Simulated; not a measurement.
# Calculated records

## Relaxing random alloy of the fcc Cu-Al line, x = 0.0312 (128 atoms)

The cell holds 128 atoms: 4 Al and 124 Cu. Cell: a = 12.608 Å, b = 12.602 Å, c = 12.600 Å, α = 109.5°, β = 109.5°, γ = 109.5°. It derives from Cu (fcc Cu-Al) and Al. fcc Cu-Al: 128 atoms, 4 of 128 Cu sites given to Al at random, cell and internal coordinates interpolated linearly between the end members (Vegard's rule), displaced by a Gaussian of 0.02 Å. Lattice constants are starting values near those of PBE; then relaxed.

| Property | Result |
| --- | --- |
| method | Kohn-Sham DFT, PBE, PAW (set soft_2), plane waves (and 2 further levels or steps) |
| program | unnamed code |
| settings of one run | cutoff 420 eV, 2×2×2 k-mesh, Fermi-Dirac occupations, smearing width 0.1 eV, threads 6, repeats 1×1×1, PAW set soft 2 |
| cost | 6 runs, 2.6 min in all on 1 × NVIDIA H100 80GB HBM3 with 6 threads of AMD EPYC 7R13 (Zen 3), shared host (the runs of this entry) |
| notes | 113 levels are partly filled, by over 2 % (on the run’s k-points), as in a metal. The host structure and its lattice constant were typed by rule, without a check against the phase diagram. |
| energy change in the relaxation | -4.868 meV/atom |
| r.m.s. displacement | 0.037 Å |
| largest displacement | 0.088 Å |
| free energy per atom | -6434.9618 eV/atom |
| density | 8.605 g/cm³ |
| pressure | 0.008633 GPa |
| r.m.s. force component | 0.00038 eV/Å |
| wall time of the 6 DFT runs | 2.6 min |

Relaxation lowers the energy by 4.87 meV/atom and moves atoms by 0.037 Å r.m.s.; the r.m.s. force component goes from 0.16 to 3.8e-4 eV/Å. Displacements are taken in the final cell, so they leave out its strain. By the final cutoffs no bond was broken or made. The cell shrank by 0.7 % in volume.

[Hosts, paths, dates, database ids (printed as entryN), source tags and the programs' standing remarks are cut or masked in the printed files.]
